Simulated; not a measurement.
# Honeycomb GeSe bilayer (like faces together) in a perpendicular field, part 4 of 4

Wanted: the out-of-plane response of the honeycomb GeSe bilayer (like faces together). A positive field points along +c.

Plane-wave DFT, PBE-D3(BJ), built-in PAW (the session's first sound run).

So far. Step 13 (With spin-orbit coupling, k-mesh 12×12×1): The gap is 0.64 eV, with the valence edge 4.95 eV and the conduction edge 4.30 eV under the upper vacuum level. Step 14 (With spin-orbit coupling, k-mesh 12×12×1, field 0.3 V/Å): The dipole is 0.137 e·Å, and the gap 0.654 eV.

### 16. The same run with other settings

This step: plane-wave DFT, PBE-D3(BJ), built-in PAW.

A run with a changed input: it repeats the earlier run at 0.03 V/Å with scf.occupations.method from fermi_dirac to gaussian and scf.occupations.width from 0.05 to 0.2.

File input.yaml:

```yaml
crystal:
  lattice:
    - [3.7153145482, 0.0, 0.0]
    - [-1.8576572741, 3.2175567818, 0.0]
    - [0.0, 0.0, 23.4060931655]
  atoms:
    - { symbol: Se, position: [0.6666666667, 0.3333333333, 0.38451526] }
    - { symbol: Ge, position: [0.3333333333, 0.6666666667, 0.4452983526] }
    - { symbol: Se, position: [0.0, 0.0, 0.61548474] }
    - { symbol: Ge, position: [0.6666666667, 0.3333333333, 0.5552328629] }
kpoints:
  mp_grid: { grid: [18, 18, 1] }
  band_path:
    path: [[0, 0, 0], [0.5, 0, 0], [0.33333333, 0.33333333, 0], [0, 0, 0]]
    npoints: 16
hamiltonian:
  xc: pbe
  dispersion: d3bj
scf:
  occupations: { method: gaussian, width: 0.2 }
  convergence: { dr2_threshold: 1.0e-10 }
efield:
  axis: 3
  dipole_correction: true
  ramp_position: 0.97
  ramp_width: 0.06
  amplitude: 0.03
output:
  write_potential: true
  write_density: true
  volumetric_format: npy
```

On the command line:

```sh
> dft run input.yaml --threads 4 --pin off --max-ram 6144MiB --backend cpu --events-out ev --progress --plain --runs-dir out
```

Numbers of over 12 decimals in the logs are rounded to 6 here.

The program printed:

```text
[...]
Crystal: 4 atoms, lattice volume = 279.802 Å³
Basis set: ecut = 420 eV, 5515 PW (Γ)
Bands: 36, of which v1, the nominal top of the filled ones, is band 30 counted from 1 (29 counted from 0)
Symmetry: 6 space group operations
[...]
k-points: 37 of 324 (time reversal used)
[...]
SCF iter  13: F=-19530.006094 eV  HF=-19530.006094 eV  |F-HF|=7.28e-12  |Δ(HF+E_count)|=  2.40e-10  Δρ=8.72e-8  dr2=7.41e-11  ethr=1.00e-12  p=0.003 e·Å  D=2.04e-3 V/Å  ΔV_dip=-0.05 eV  dr2_dipole=2.13e-11  V_vac-E_F(+/−)=4.84/4.24 eV  ⟨swp⟩=9.4  Hψ=3550  notcnv=0
SCF 1 converged in 13 iterations: F = -19530.006094 eV  dr2 = 7.41e-11
[...]
SCF converged after 13 iterations
Free energy (F): -19530.006094 eV
[...]
Internal energy: -19530.005622 eV  (E = F + TS)
E sigma→0 (E₀):  -19530.005858 eV
Entropy (-TS):   -0.000472 eV (-0.118 meV/atom)
Fermi energy:    0.009717 eV
Dipole field:    D = 0.002045 V/Å  (p = 0.003163 e·Å, saw-weighted, corrected)
Work function:   not extracted (applied field tilts the vacuum); planar V_es + V_field profile in the machine report
[...]
--- Band table (eV; the first three rows and the last of 37) ---
  k-point 0: bands = [... 26 lower, -1.8260, -1.6523, -1.6523, -0.7784, 0.5969, 2.5227, 2.5227, 2.8524, ... 2 higher]
  k-point 1: bands = [... 26 lower, -1.9860, -1.8867, -1.7094, -0.5710, 0.8739, 2.3440, 2.5584, 2.9827, ... 2 higher]
  k-point 2: bands = [... 26 lower, -2.2603, -2.0508, -1.8638, -0.3785, 1.2835, 2.0290, 2.6401, 2.9291, ... 2 higher]
  k-point 36: bands = [... 26 lower, -3.9367, -3.4715, -2.7822, -2.2438, 0.5816, 1.3022, 2.6210, 3.7730, ... 2 higher]
```

The job ended after 17 s (4 threads of Arm Neoverse V1, shared host; peak memory 0.76 GiB).

```csv
quantity,this run,earlier run,difference
dipole along the normal (e·Å),0.003163,0.003128,3.4e-5
gap along the path (eV),0.6848,0.6847,1.1e-4
smallest direct gap along the path (eV),1.375,1.375,4.5e-5
```

Nothing in the table moves by 0.01 in its unit (for the dipole 0.5 % and 5e-5 e·Å). The run took 13 SCF cycles against 15.

The change did no harm here.

### 17. A changed input

Another changed input: it repeats the earlier run at 0.03 V/Å with crystal.symmetry to detect: false, scf.mixing.algorithm to anderson, scf.mixing.beta to 0.05 and scf.mixing.ndim to 8.

Edit input.yaml of step 16 so:

```diff
@@ -10,2 +10,3 @@
     - { symbol: Ge, position: [0.6666666667, 0.3333333333, 0.5552328629] }
+  symmetry: { detect: false }
 kpoints:
@@ -19,4 +20,5 @@
 scf:
-  occupations: { method: gaussian, width: 0.2 }
+  occupations: { method: fermi_dirac, width: 0.05 }
   convergence: { dr2_threshold: 1.0e-10 }
+  mixing: { algorithm: anderson, beta: 0.05, ndim: 8 }
 efield:
```

The program printed:

```text
[...]
Crystal: 4 atoms, lattice volume = 279.802 Å³
Basis set: ecut = 420 eV, 5515 PW (Γ)
Bands: 36, of which v1, the nominal top of the filled ones, is band 30 counted from 1 (29 counted from 0)
Symmetry: 1 space group operations
k-points: 164 of 324 (time reversal used)
[...]
SCF iter  28: F=-19530.006053 eV  HF=-19530.006053 eV  |F-HF|=3.64e-11  |Δ(HF+E_count)|=  2.55e-11  Δρ=9.42e-8  dr2=3.76e-11  ethr=1.00e-12  p=0.003 e·Å  D=2.02e-3 V/Å  ΔV_dip=-0.05 eV  dr2_dipole=2.99e-12  V_vac-E_F(+/−)=4.84/4.24 eV  ⟨swp⟩=2.0  Hψ=11480  notcnv=0
SCF 1 converged in 28 iterations: F = -19530.006053 eV  dr2 = 3.76e-11
[...]
SCF converged after 28 iterations
Stability not checked: this state was not tested for a lower state beside it, because the mixer in use, unlike msr1, does not test its closes by its own steps (another_mixer; see scf.mixing.algorithm and scf.lower_state_search)
Free energy (F): -19530.006053 eV
[...]
Internal energy: -19530.005982 eV  (E = F + TS)
E sigma→0 (E₀):  -19530.006017 eV
Entropy (-TS):   -0.000070 eV (-0.018 meV/atom)
Fermi energy:    0.009163 eV
Dipole field:    D = 0.002026 V/Å  (p = 0.003132 e·Å, saw-weighted, corrected)
Work function:   not extracted (applied field tilts the vacuum); planar V_es + V_field profile in the machine report
[...]
--- Band table (eV; the first three rows and the last of 164) ---
  k-point 0: bands = [... 26 lower, -1.8262, -1.6522, -1.6522, -0.7784, 0.5968, 2.5226, 2.5226, 2.8524, ... 2 higher]
  k-point 1: bands = [... 26 lower, -1.9858, -1.8869, -1.7092, -0.5710, 0.8739, 2.3439, 2.5582, 2.9826, ... 2 higher]
  k-point 2: bands = [... 26 lower, -2.2603, -2.0510, -1.8637, -0.3785, 1.2834, 2.0289, 2.6400, 2.9290, ... 2 higher]
  k-point 163: bands = [... 26 lower, -3.2322, -2.9883, -2.7766, -2.1529, 0.4775, 0.9597, 2.5723, 2.6655, ... 2 higher]
```

Run time: 94 s. Hardware: 4 threads; peak memory 1.8 GiB.

This step gave:

```yaml
dipole_along_the_normal: 0.003132 e·Å
gap_along_the_path: 0.6847 eV
smallest_direct_gap_along_the_path: 1.375 eV
gap_the_smaller_of_path_and_mesh: 0.6847 eV
```

The electronic bands at the labelled points (eV, zero at the Fermi level of the run, which the smearing sets inside the gap):

```csv
point,band 27,band 28,band 29,band 30,band 31,band 32,band 33,band 34
Γ,-1.84,-1.66,-1.66,-0.79,0.59,2.51,2.51,2.84
halfway,-2.65,-2.43,-2.09,-1.02,0.74,1.67,2.73,3.28
M,-3.24,-3.00,-2.79,-2.16,0.47,0.95,2.56,2.66
halfway,-3.94,-3.58,-2.71,-2.06,0.97,1.38,2.17,3.43
K,-3.95,-3.48,-2.79,-2.25,0.57,1.29,2.61,3.76
halfway,-3.45,-3.25,-2.03,-0.99,1.30,2.12,2.20,3.16
Γ,-1.84,-1.66,-1.66,-0.79,0.59,2.51,2.51,2.84
```

```csv
quantity,this run,earlier run,difference
dipole along the normal (e·Å),0.003132,0.003128,3.9e-6
gap along the path (eV),0.6847,0.6847,-2.0e-6
smallest direct gap along the path (eV),1.375,1.375,-2.0e-6
```

Nothing in the table moves by 0.01 in its unit (for the dipole 0.5 % and 5e-5 e·Å). The run took 28 SCF cycles against 15.

On this path the gap is indirect, 0.68 eV, with the valence top between K and Γ and the conduction bottom between Γ and M. The least direct gap is 1.38 eV.

### 18. Results

```yaml
gap_without_field: 0.686 eV
ionisation_energy_upper_face: 4.99 eV
electron_affinity_upper_face: 4.30 eV
step_between_the_vacuum_levels: 0.178 eV
equivalent_conductor_thickness_atoms_held: 7.51 Å
equivalent_conductor_thickness_atoms_relaxed: 7.54 Å
largest_split_over_2k_that_stays_linear_in_k_at_0p3_v_a: 0.729 eV Å
```

In words: The induced dipole equals that of a perfect conductor 7.51 Å thick, while the outer atoms lie 5.41 Å apart; an out-of-plane ε follows only once a thickness t is chosen, by 1 − 1/ε = 7.51 Å / t. The two faces differ: the vacuum level above lies 0.18 eV higher than the one below. The gap goes from 0.69 eV to 0.70 eV at -0.25 V/Å. Letting the atoms follow the field adds 0.03 Å to the equivalent conductor thickness: the ionic part of the response. Semilocal functionals give gaps that are too small, and excitons are not included. The field series itself is without spin-orbit coupling.

[Logs are printed without paths, hosts, clocks, repeated set-up lines and the standing remarks that a program may print on its own settings, such as how far it seeks lower states.]

[Hosts, paths, dates, database ids (printed as entryN), source tags and the programs' standing remarks are cut or masked in the printed files.]

[Maps of the electrostatic potential energy from the program leave out the sawtooth potential of an applied field or a dipole correction, so their vacuum need not be flat; planar profiles and work functions include it.]
